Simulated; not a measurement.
# I(V) of Ni(111) / 5 layers graphene / Ni(111), part 2 of 3

How does Ni(111) / 5 layers graphene / Ni(111) conduct as the bias rises, and where does the voltage fall?

unnamed code; plane-wave DFT, PBE+D3(BJ), PAW files, collinear spin; relaxation of a short slab with its lowest layers held; PAW set soft_1 (the session's first sound run).

So far. Step 2 (Relaxation of a short slab): The largest force component on a free atom ends at 0.0066 eV/Å, under the tolerance of 0.03, after 5 steps.

## (3) Under bias

Bulk layers are now laid under and over the relaxed middle, so that the leads repeat exactly. The density is solved on a 9×9 mesh with one point along the slab's normal, since vacuum closes the cell; the transmission takes a finer 24×24 mesh, because tunnelling weighs small parts of the zone. The current is taken at 300 K, and the energy step of 0.036 eV resolves that Fermi function; the density is filled with the wider smearing of 0.1 eV, which the coarser mesh needs. The outer part of each lead acts as a reservoir.

This step: plane-wave DFT, PBE, PAW files, collinear spin; density and current solved under bias between two reservoirs (Landauer), middle relaxed in a short slab, bulk layers laid on; PAW set soft_1.

System of this step: Ni(111) / 5 layers graphene / Ni(111). The cell holds 37 atoms: 27 Ni and 10 C. Its edges and angles: a = 2.492 Å, b = 2.492 Å, c = 82.447 Å, α = 90.0°, β = 90.0°, γ = 120.0°. It derives from C and Ni. Regions: left lead, 14 atoms (14 Ni); barrier, 10 atoms (10 C); right lead, 13 atoms (13 Ni). Vacuum lies along c.

File input.yaml:

```yaml
crystal:
  lattice:
    - [2.4918442969, 0.0, 0.0]
    - [-1.2459221485, 2.1580004634, 0.0]
    - [0.0, 0.0, 82.4471188907]
  atoms:
    - { symbol: Ni, position: [0.6666666667, 0.3333333333, 0.0849029062], spin: 1.0 }
    - { symbol: Ni, position: [0.0, 0.0, 0.1095803282], spin: 1.0 }
    - { symbol: Ni, position: [0.3333333333, 0.6666666667, 0.1342577503], spin: 1.0 }
    - { symbol: Ni, position: [0.6666666667, 0.3333333333, 0.1589351723], spin: 1.0 }
    - { symbol: Ni, position: [0.0, 0.0, 0.1836125943], spin: 1.0 }
    - { symbol: Ni, position: [0.3333333333, 0.6666666667, 0.2082900164], spin: 1.0 }
    - { symbol: Ni, position: [0.6666666667, 0.3333333333, 0.2329674384], spin: 1.0 }
    - { symbol: Ni, position: [0.0, 0.0, 0.2576448604], spin: 1.0 }
    - { symbol: Ni, position: [0.3333333333, 0.6666666667, 0.2823222825], spin: 1.0 }
    - { symbol: Ni, position: [0.6666666667, 0.3333333333, 0.3069997045], spin: 1.0 }
    - { symbol: Ni, position: [0.0, 0.0, 0.3316771266], spin: 1.0 }
    - { symbol: Ni, position: [0.3333333333, 0.6666666667, 0.3563545486], spin: 1.0 }
    - { symbol: Ni, position: [0.6666666667, 0.3333333333, 0.3804577441], spin: 1.0 }
    - { symbol: Ni, position: [0.0, 0.0, 0.4046572719], spin: 1.0 }
    - { symbol: C, position: [0.0, 0.0, 0.4302807745] }
    - { symbol: C, position: [0.3333333333, 0.6666666667, 0.4302865906] }
    - { symbol: C, position: [0.0, 0.0, 0.4708737295] }
    - { symbol: C, position: [0.6666666667, 0.3333333333, 0.4708690139] }
    - { symbol: C, position: [0.0, 0.0, 0.5120947184] }
    - { symbol: C, position: [0.3333333333, 0.6666666667, 0.5120946512] }
    - { symbol: C, position: [0.0, 0.0, 0.5531417894] }
    - { symbol: C, position: [0.6666666667, 0.3333333333, 0.5531473435] }
    - { symbol: C, position: [0.0, 0.0, 0.5935720204] }
    - { symbol: C, position: [0.3333333333, 0.6666666667, 0.5935215813] }
    - { symbol: Ni, position: [0.0, 0.0, 0.6194181901], spin: 1.0 }
    - { symbol: Ni, position: [0.3333333333, 0.6666666667, 0.6436454514], spin: 1.0 }
    - { symbol: Ni, position: [0.6666666667, 0.3333333333, 0.6683228734], spin: 1.0 }
    - { symbol: Ni, position: [0.0, 0.0, 0.6930002955], spin: 1.0 }
    - { symbol: Ni, position: [0.3333333333, 0.6666666667, 0.7176777175], spin: 1.0 }
    - { symbol: Ni, position: [0.6666666667, 0.3333333333, 0.7423551396], spin: 1.0 }
    - { symbol: Ni, position: [0.0, 0.0, 0.7670325616], spin: 1.0 }
    - { symbol: Ni, position: [0.3333333333, 0.6666666667, 0.7917099836], spin: 1.0 }
    - { symbol: Ni, position: [0.6666666667, 0.3333333333, 0.8163874057], spin: 1.0 }
    - { symbol: Ni, position: [0.0, 0.0, 0.8410648277], spin: 1.0 }
    - { symbol: Ni, position: [0.3333333333, 0.6666666667, 0.8657422497], spin: 1.0 }
    - { symbol: Ni, position: [0.6666666667, 0.3333333333, 0.8904196718], spin: 1.0 }
    - { symbol: Ni, position: [0.0, 0.0, 0.9150970938], spin: 1.0 }
magnetization:
  spin_polarized: true
kpoints:
  mp_grid: { grid: [9, 9, 1] }
hamiltonian:
  xc: pbe
  pseudopotentials: { kind: paw, paw: { folder: soft_1 } }
scf:
  occupations: { method: fermi_dirac, width: 0.1 }
  max_iter: 80
output:
  current_voltage:
    leads: [[4, 5], [31, 32]]
    bias: [0.25, 0.5, 1.0]
    kmesh: [24, 24]
    de: 0.036
    electrode_ends: [13, 24]
  write_potential: true
  write_density: true
  volumetric_format: npy
  elf: true
```

Started as:

```
$ dft run input.yaml --threads 4 --pin off --max-ram 15360MiB --backend cpu --events-out ev --progress --plain --runs-dir out
```

Numbers of over 12 decimals in the logs are rounded to 6 here.

Log:

```text
[...]
Crystal: 37 atoms, lattice volume = 443.351 Å³
Basis set: ecut = 420 eV, 8369 PW (Γ)
Bands: 332, of which v1, the nominal top of the filled ones, is band 263 counted from 1 (262 counted from 0)
Symmetry: 6 space group operations
[...]
k-points: 12 of 81 (time reversal used)
[...]
Starting moments: Σ|m| = 27 μB on 27 of 37 sites
[...]
SCF iter   1: F=—  HF=-160164.403010 eV  |F-HF|=—  |Δ(HF+E_count)|=         —  Δρ=4.60e-2 (↑4.01e-2 ↓4.60e-2)  dr2=3.58e1  dr2_m=3.23e-1  M=23.167 μB ∫|m|=24.537 μB  β_m=0.30  ethr=3.10e-3  ⟨swp⟩=6.0  Hψ=30615  notcnv=0  defer=287
[...]
SCF iter  22: F=-160179.869013 eV  HF=-160179.869013 eV  |F-HF|=3.80e-8  |Δ(HF+E_count)|=   2.33e-9  Δρ=5.98e-7 (↑1.90e-7 ↓5.98e-7)  dr2=3.90e-8  dr2_m=2.34e-10  M=15.684 μB ∫|m|=18.177 μB  ethr=1.51e-11  ⟨swp⟩=1.1  Hψ=16259  notcnv=0
SCF 1 converged in 22 iterations: F = -160179.869013 eV  dr2 = 3.90e-8
[...]
bias +0 V, iteration  1: dr2 2.67e-1 eV, mean Fermi level 12.6655 eV
bias +0 V, iteration  2: dr2 9.65e-2 eV, mean Fermi level 12.6661 eV
bias +0 V, iteration  3: dr2 1.45e-2 eV, mean Fermi level 12.6644 eV
bias +0 V, iteration  4: dr2 3.07e-2 eV, mean Fermi level 12.6669 eV
bias +0 V, iteration  5: dr2 4.60e-2 eV, mean Fermi level 12.6650 eV
bias +0 V, iteration  6: dr2 5.22e-3 eV, mean Fermi level 12.6668 eV
bias +0 V, iteration  7: dr2 1.69e-3 eV, mean Fermi level 12.6661 eV
bias +0 V, iteration  8: dr2 6.57e-4 eV, mean Fermi level 12.6660 eV
bias +0 V, iteration  9: dr2 1.83e-3 eV, mean Fermi level 12.6650 eV
bias +0 V, iteration 10: dr2 8.40e-3 eV, mean Fermi level 12.6654 eV
bias +0 V, iteration 11: dr2 1.43e-3 eV, mean Fermi level 12.6644 eV
bias +0 V, iteration 12: dr2 1.80e-3 eV, mean Fermi level 12.6651 eV
bias +0 V, iteration 13: dr2 9.32e-5 eV, mean Fermi level 12.6650 eV
bias +0 V, iteration 14: dr2 7.13e-5 eV, mean Fermi level 12.6654 eV
bias +0 V, iteration 15: dr2 4.45e-5 eV, mean Fermi level 12.6652 eV
bias +0 V, iteration 16: dr2 2.55e-5 eV, mean Fermi level 12.6653 eV
bias +0 V, iteration 17: dr2 5.21e-6 eV, mean Fermi level 12.6653 eV
bias +0 V, iteration 18: dr2 2.08e-6 eV, mean Fermi level 12.6652 eV
bias +0 V, iteration 19: dr2 1.49e-6 eV, mean Fermi level 12.6653 eV
bias +0 V, iteration 20: dr2 5.82e-7 eV, mean Fermi level 12.6652 eV
bias +0 V, iteration 21: dr2 1.59e-7 eV, mean Fermi level 12.6652 eV
bias +0 V, iteration 22: dr2 7.04e-8 eV, mean Fermi level 12.6652 eV
bias +0.25 V, iteration  1: dr2 1.53e3 eV, mean Fermi level 12.6591 eV
bias +0.25 V, iteration  2: dr2 8.99e2 eV, mean Fermi level 12.6621 eV
bias +0.25 V, iteration  3: dr2 6.84e0 eV, mean Fermi level 12.6682 eV
bias +0.25 V, iteration  4: dr2 9.32e0 eV, mean Fermi level 12.6490 eV
bias +0.25 V, iteration  5: dr2 6.24e-1 eV, mean Fermi level 12.6702 eV
bias +0.25 V, iteration  6: dr2 2.82e-1 eV, mean Fermi level 12.6668 eV
bias +0.25 V, iteration  7: dr2 1.11e-1 eV, mean Fermi level 12.6667 eV
bias +0.25 V, iteration  8: dr2 7.10e-2 eV, mean Fermi level 12.6687 eV
bias +0.25 V, iteration  9: dr2 1.47e-1 eV, mean Fermi level 12.6642 eV
bias +0.25 V, iteration 10: dr2 6.47e-3 eV, mean Fermi level 12.6657 eV
bias +0.25 V, iteration 11: dr2 4.44e-3 eV, mean Fermi level 12.6661 eV
bias +0.25 V, iteration 12: dr2 2.11e-3 eV, mean Fermi level 12.6658 eV
bias +0.25 V, iteration 13: dr2 2.71e-4 eV, mean Fermi level 12.6663 eV
bias +0.25 V, iteration 14: dr2 2.43e-4 eV, mean Fermi level 12.6660 eV
bias +0.25 V, iteration 15: dr2 9.28e-5 eV, mean Fermi level 12.6664 eV
bias +0.25 V, iteration 16: dr2 3.60e-5 eV, mean Fermi level 12.6661 eV
bias +0.25 V, iteration 17: dr2 1.15e-5 eV, mean Fermi level 12.6663 eV
bias +0.25 V, iteration 18: dr2 8.13e-6 eV, mean Fermi level 12.6662 eV
[...]
bias +1 V, iteration 10: dr2 1.02e-5 eV, mean Fermi level 12.6816 eV
bias +1 V, iteration 11: dr2 2.88e-5 eV, mean Fermi level 12.6816 eV
bias +1 V, iteration 12: dr2 3.56e-5 eV, mean Fermi level 12.6815 eV
bias +1 V, iteration 13: dr2 9.16e-6 eV, mean Fermi level 12.6816 eV
bias +1 V, iteration 14: dr2 9.97e-7 eV, mean Fermi level 12.6815 eV
bias +1 V, iteration 15: dr2 1.77e-6 eV, mean Fermi level 12.6815 eV
bias +1 V, iteration 16: dr2 2.98e-6 eV, mean Fermi level 12.6815 eV
bias +1 V, iteration 17: dr2 1.17e-6 eV, mean Fermi level 12.6814 eV
bias +1 V, iteration 18: dr2 3.46e-7 eV, mean Fermi level 12.6814 eV
bias +1 V, iteration 19: dr2 9.77e-7 eV, mean Fermi level 12.6814 eV
bias +1 V, iteration 20: dr2 1.50e-7 eV, mean Fermi level 12.6814 eV
bias +1 V, iteration 21: dr2 2.81e-8 eV, mean Fermi level 12.6814 eV
transmission: 626 of 6222 steps passed
transmission: 1246 of 6222 steps passed
[...]
transmission: 6222 of 6222 steps passed
[...]
SCF converged after 22 iterations
Magnetization: 15.6838 μB (270.8419 up, 255.1581 down)
Absolute magnetization: 18.2053 μB (∫|ρ↑−ρ↓|, with the PAW one-centre terms)
[...]
Per-site moments (μB) at R_I (Å): [(0.676979, 1.027886), (0.670623, 1.027886), (0.627894, 1.027886), (0.616492, 1.027886), (0.616589, 1.027886), (0.620835, 1.027886), (0.620213, 1.027886), (0.624183, 1.027886), (0.622550, 1.027886), (0.620530, 1.027886), (0.615896, 1.027886), (0.602921, 1.012003), (0.588902, 1.012003), (0.534268, 0.871441), (-0.011858, 0.593450), (0.021356, 0.593450), (-0.000605344, 0.593450), (0.000 [...]
Free energy (F): -160179.869013 eV
[...]
Internal energy: -160178.373246 eV  (E = F + TS)
E sigma→0 (E₀):  -160179.121129 eV
Entropy (-TS):   -1.495768 eV (-40.426 meV/atom)
Fermi energy:    12.662684 eV
[...]
--- Band table (eV; the first three rows and the last of 24) ---
  k-point 0 ↑: bands = [... 259 lower, 11.5518, 11.5916, 11.5916, 11.6646, 11.6646, 11.7007, 11.7007, 11.7874, ... 65 higher]
  k-point 1 ↑: bands = [... 259 lower, 11.5637, 11.5969, 11.5987, 11.6294, 11.6641, 11.6906, 11.7227, 11.7552, ... 65 higher]
  k-point 2 ↑: bands = [... 259 lower, 11.6781, 11.7036, 11.7174, 11.7440, 11.7689, 11.8248, 11.8336, 11.8579, ... 65 higher]
  k-point 11 ↓: bands = [... 259 lower, 12.7831, 12.7869, 12.7872, 12.7883, 12.8010, 12.8944, 13.0052, 13.3127, ... 65 higher]
--- Current–voltage curve ---
  leads      : [4, 5] from 7.00 to 29.38 and [31, 32] from 53.07 to 75.45 Å, reservoirs outside 21.24 and 61.21
  electrodes : end at 33.36 and 51.07 Å
  density    : 362 bands, filled at a thermal energy of 1.000e-1 eV; current at 300 K
  bias (V)   current (A)   every other point   every other energy   edges, levels   drop (V)   electrons moved   misfit (meV)   iterations
        +0      0.0000e0            0.0000e0             0.0000e0        0.0000e0     +0.000            0.00e0           26.0   22
     +0.25    1.8559e-11          1.7304e-11           1.8788e-11      2.2344e-11     +0.250           1.13e-3           26.2   23
      +0.5    2.6357e-11          2.8287e-11           2.6418e-11      3.7925e-11     +0.500           3.13e-3           26.3   19
        +1    1.5245e-10          1.3578e-10           1.5495e-10      9.5541e-10     +0.999           6.94e-3           26.6   21
  At 0 V the conductance is 1.4179e-9 S, 2.6368e10 S/m².
  At 0.25, 0.5, 1 V, more electrons lie in bound states, which couple to no lead and are filled by their side, than have moved since 0 V: before a thin film that holds them the field can be low. See output.current_voltage.electrode_ends.
```

Run time: 73 min. Hardware: 4 threads of Arm Neoverse V1, shared host; peak memory 6.4 GiB.

Numbers from this step:

```yaml
free_energy: -160179.8690 eV
energy_at_zero_smearing: -160179.1211 eV
fermi_energy: 12.66 eV
magnetization: 15.68 μB
absolute_magnetization: 18.21 μB
conductance_at_0_v: 2.64e10 S/m²
conductance_at_0_v_per_cell: 1.83e-5 G₀
current_at_0p25_v: 1.86e-11 A
voltage_drop_at_0p25_v: 0.2497 V
current_at_0p5_v: 2.64e-11 A
voltage_drop_at_0p5_v: 0.4995 V
current_at_1_v: 1.52e-10 A
voltage_drop_at_1_v: 0.9991 V
cell_area: 5.377 Å²
i_v_at_the_lowest_positive_bias_per_cell: 9.58e-7 G₀
```

Cell area 5.377 Å². Current through one cell against bias:

| bias (V) | I (pA) | current ampere up (pA) | current_ampere down (pA) |
| --- | --- | --- | --- |
| 0.000 | 0 | 0 | 0 |
| 0.250 | 18.6 | 5.29 | 13.3 |
| 0.500 | 26.4 | 11.9 | 14.4 |
| 1.000 | 152 | 49.1 | 103 |

Curves for up to five of the biases; the window between the two Fermi levels is ±V/2. Transmission per spin, zone mean, spin up against energy, zero at the mean Fermi level; read off at these points:

| energy (eV) | 0 V | 0.25 V | 0.5 V | 1 V |
| --- | --- | --- | --- | --- |
| -0.792 | - | - | - | 4.4e-7 |
| -0.720 | - | - | - | 4.3e-7 |
| -0.648 | - | - | - | 4.1e-7 |
| -0.612 | - | - | - | 4.7e-7 |
| -0.540 | - | - | 5.8e-7 | 5.4e-7 |
| -0.468 | - | - | 6.4e-7 | 5.4e-7 |
| -0.396 | - | 6.3e-7 | 6.2e-7 | 5.7e-7 |
| -0.360 | - | 5.8e-7 | 7.4e-7 | 5.9e-7 |
| -0.288 | 5.6e-7 | 5.7e-7 | 6.9e-7 | 6.4e-7 |
| -0.216 | 5.5e-7 | 5.6e-7 | 6.1e-7 | 7.7e-7 |
| -0.144 | 5.4e-7 | 5.4e-7 | 5.5e-7 | 1.1e-6 |
| -0.108 | 5.4e-7 | 5.5e-7 | 5.3e-7 | 1.4e-6 |
| -0.036 | 5.3e-7 | 5.4e-7 | 5.8e-7 | 2.1e-6 |
| 0.000 | 5.3e-7 | 5.4e-7 | 6.1e-7 | 1.5e-6 |
| 0.036 | 5.3e-7 | 5.4e-7 | 6.2e-7 | 4.5e-6 |
| 0.108 | 5.6e-7 | 5.5e-7 | 6.5e-7 | 5.7e-7 |
| 0.144 | 5.6e-7 | 5.7e-7 | 6.5e-7 | 5.7e-7 |
| 0.216 | 5.8e-7 | 6.4e-7 | 6.1e-7 | 5.7e-7 |
| 0.288 | 6.0e-7 | 6.2e-7 | 6.4e-7 | 6.2e-7 |
| 0.360 | - | 6.1e-7 | 7.3e-7 | 6.3e-7 |
| 0.396 | - | 6.6e-7 | 7.5e-7 | 6.5e-7 |
| 0.468 | - | - | 8.1e-7 | 6.8e-7 |
| 0.540 | - | - | 8.8e-7 | 1.1e-6 |
| 0.612 | - | - | - | 1.4e-6 |
| 0.648 | - | - | - | 1.6e-6 |
| 0.720 | - | - | - | 2.0e-6 |
| 0.792 | - | - | - | 2.8e-6 |

Curves for up to five of the biases; the window between the two Fermi levels is ±V/2. The transmission per spin, zone mean, spin down by energy, zero at the mean Fermi level; read off at these points:

| energy (eV) | 0 V | 0.25 V | 0.5 V | 1 V |
| --- | --- | --- | --- | --- |
| -0.792 | - | - | - | 3.3e-7 |
| -0.684 | - | - | - | 2.3e-7 |
| -0.576 | - | - | - | 6.6e-7 |
| -0.468 | - | - | 4.5e-7 | 6.5e-6 |
| -0.324 | - | 5.1e-7 | 5.5e-7 | 1.0e-6 |
| -0.216 | 5.6e-7 | 6.3e-7 | 6.7e-7 | 6.2e-7 |
| -0.108 | 6.5e-6 | 1.0e-6 | 8.3e-7 | 5.1e-7 |
| -0.036 | 2.7e-5 | 1.7e-6 | 6.7e-7 | 6.0e-7 |
| 0.000 | 1.9e-5 | 1.7e-6 | 6.3e-7 | 5.9e-7 |
| 0.108 | 1.6e-5 | 8.0e-7 | 7.5e-7 | 5.8e-7 |
| 0.216 | 2.1e-6 | 7.2e-7 | 6.9e-7 | 9.5e-7 |
| 0.324 | - | 7.5e-7 | 7.4e-7 | 2.3e-6 |
| 0.468 | - | - | 1.8e-6 | 1.4e-6 |
| 0.576 | - | - | - | 1.2e-6 |
| 0.684 | - | - | - | 2.7e-6 |
| 0.792 | - | - | - | 4.5e-6 |

The open channels of the leads at 0 V, zone mean by energy, zero at the Fermi level:

| energy (eV) | channels left up | channels_left down | channels right up | channels_right down |
| --- | --- | --- | --- | --- |
| -0.288 | 0.536 | 1.57 | 0.536 | 1.57 |
| -0.252 | 0.557 | 1.58 | 0.557 | 1.58 |
| -0.216 | 0.578 | 1.43 | 0.578 | 1.45 |
| -0.180 | 0.578 | 1.53 | 0.578 | 1.49 |
| -0.144 | 0.578 | 1.56 | 0.578 | 1.56 |
| -0.108 | 0.599 | 1.70 | 0.599 | 1.70 |
| -0.072 | 0.599 | 1.67 | 0.599 | 1.65 |
| -0.036 | 0.620 | 1.71 | 0.620 | 1.71 |
| 0.000 | 0.630 | 1.80 | 0.630 | 1.78 |
| 0.036 | 0.651 | 1.73 | 0.651 | 1.73 |
| 0.072 | 0.651 | 1.80 | 0.651 | 1.80 |
| 0.108 | 0.651 | 1.98 | 0.651 | 1.98 |
| 0.144 | 0.651 | 1.93 | 0.651 | 1.93 |
| 0.180 | 0.641 | 1.58 | 0.641 | 1.58 |
| 0.216 | 0.661 | 1.30 | 0.661 | 1.30 |
| 0.252 | 0.661 | 1.09 | 0.661 | 1.09 |
| 0.288 | 0.661 | 1.09 | 0.661 | 1.09 |

The Hartree potential energy less that at 0 V, planar mean by z:

| z (Å) | 0.25 V (eV) | 0.5 V (eV) | 1 V (eV) |
| --- | --- | --- | --- |
| 0 | 0.00106 | 0.00948 | 0.015 |
| 5 | 0.115 | 0.237 | 0.472 |
| 10 | 0.126 | 0.260 | 0.517 |
| 15 | 0.126 | 0.259 | 0.516 |
| 20 | 0.126 | 0.259 | 0.516 |
| 25 | 0.126 | 0.259 | 0.516 |
| 30 | 0.126 | 0.259 | 0.516 |
| 35 | 0.121 | 0.250 | 0.501 |
| 40 | 0.0246 | -0.0145 | 0.00793 |
| 45 | -0.0995 | -0.213 | -0.421 |
| 50 | -0.123 | -0.238 | -0.481 |
| 55 | -0.124 | -0.241 | -0.484 |
| 60 | -0.124 | -0.240 | -0.483 |
| 65 | -0.124 | -0.240 | -0.483 |
| 70 | -0.124 | -0.240 | -0.484 |
| 75 | -0.124 | -0.240 | -0.481 |
| 80 | -0.0558 | -0.105 | -0.214 |

Spin density in the ca plane at fractional y = 0.000, with atoms of Ni and C within 0.2 Å of it.

Values in e/Å³, 5 rows by 16 columns, each cell a mean:
```
0.0 0.0 0.0 0.0 0.0 0.0 0.0 0.0 0.1 0.4 0.0 0.0 0.0 0.0 0.1 0.6
0.0 0.0 0.0 0.0 0.0 0.0 0.0 0.0 0.0 0.0 0.0 0.0 0.0 0.0 0.0 0.0
0.0 0.0 0.0 0.0 0.0 0.0 0.0 0.0 0.0 0.0 0.0 0.0 0.0 0.0 0.0 0.0
0.0 0.0 0.0 0.0 0.0 0.0 0.0 0.0 0.0 0.1 0.0 0.0 0.0 0.0 0.0 0.1
0.0 0.0 0.0 0.0 0.0 0.0 0.0 0.0 0.1 0.8 0.0 0.0 0.0 0.0 0.1 1.1
```
Columns run along c (16.0 Å, from fractional 0.51 to 0.70 of the cell), rows up along a (2.5 Å). Atoms in or near the plane, at fractional coordinates: C at (0.51, 0.00), C at (0.55, 0.00), C at (0.59, 0.00), Ni at (0.62, 0.00), Ni at (0.69, 0.00).

ELF in the ca plane at fractional y = 0.000, with atoms of Ni and C within 0.2 Å of it. It is the smooth field of the valence electrons, not physical close to the nuclei.

Values, 5 rows by 16 columns, each cell a mean:
```
0.34 0.45 0.25 0.22 0.23 0.26 0.33 0.46 0.47 0.53 0.27 0.39 0.51 0.51 0.15 0.57
0.20 0.20 0.20 0.18 0.20 0.18 0.21 0.18 0.41 0.71 0.18 0.30 0.73 0.41 0.10 0.64
0.23 0.23 0.19 0.18 0.19 0.18 0.24 0.19 0.33 0.57 0.14 0.23 0.58 0.33 0.07 0.51
0.22 0.24 0.21 0.19 0.20 0.20 0.23 0.24 0.45 0.73 0.22 0.34 0.75 0.47 0.12 0.68
0.42 0.57 0.27 0.25 0.25 0.29 0.39 0.58 0.45 0.36 0.28 0.40 0.30 0.50 0.16 0.46
```
Columns run along c (16.0 Å, from fractional 0.32 to 0.51 of the cell), rows up along a (2.5 Å). Atoms in or near the plane, at fractional coordinates: Ni at (0.33, 0.00), Ni at (0.40, 0.00), C at (0.43, 0.00), C at (0.47, 0.00), C at (0.51, 0.00).

Valence density in the ca plane at fractional y = 0.000, with atoms of Ni and C within 0.2 Å of it. It is the smooth field of the valence electrons, not physical close to the nuclei.

Ten steps, logarithmic in the rise over the least value, from '0' (0 e/Å³) to '9' (49 e/Å³), each cell a mean:
```
33210000123210000123221378721000000000014885
22200000123210000122211145410111000111012453
22100000112100000012210011110122101121101111
11100000012100000012110001000122111222100010
22100000112100000012110011100122101122100111
22100000122210000122210123210111100111001332
33210000123210000123211267621010000010013775
33210000123210000123321389831000000000015996
```
Columns run along c (16.0 Å, from fractional 0.51 to 0.70 of the cell), rows up along a (2.5 Å). Atoms in or near the plane, at fractional coordinates: C at (0.51, 0.00), C at (0.55, 0.00), C at (0.59, 0.00), Ni at (0.62, 0.00), Ni at (0.69, 0.00).

The biased cycles converged, and the potential of a lead differs from one period to the next by at most 27 meV, within some hundredths of an eV as wanted.

By hand: at 1 V the transmission averages 2.3e-6 per spin between −V/2 and V/2, so I ≈ G0 T V = 7.748×10⁻⁵ S × 2.3e-6 × 1 V = 1.8e-10 A, against 1.5e-10 A from the program's sum. The plain mean is rough: it gives the window sharp edges and knows nothing of levels between the steps.

## (4) Differences of the sweep

This step: plane-wave DFT, PBE, PAW files, collinear spin; density and current solved under bias between two reservoirs (Landauer), differences of the sweep; PAW set soft_1.

The dI/dV by differences by bias:

| bias (V) | dI/dV by differences (G0 a cell) |
| --- | --- |
| 0.125 | 9.6e-7 |
| 0.375 | 4.0e-7 |
| 0.750 | 3.3e-6 |

[end of part 2 of 3]

[Logs are printed without paths, hosts, clocks, repeated set-up lines and the standing remarks that a program may print on its own settings, such as how far it seeks lower states.]

[Hosts, paths, dates, database ids (printed as entryN), source tags and the programs' standing remarks are cut or masked in the printed files.]
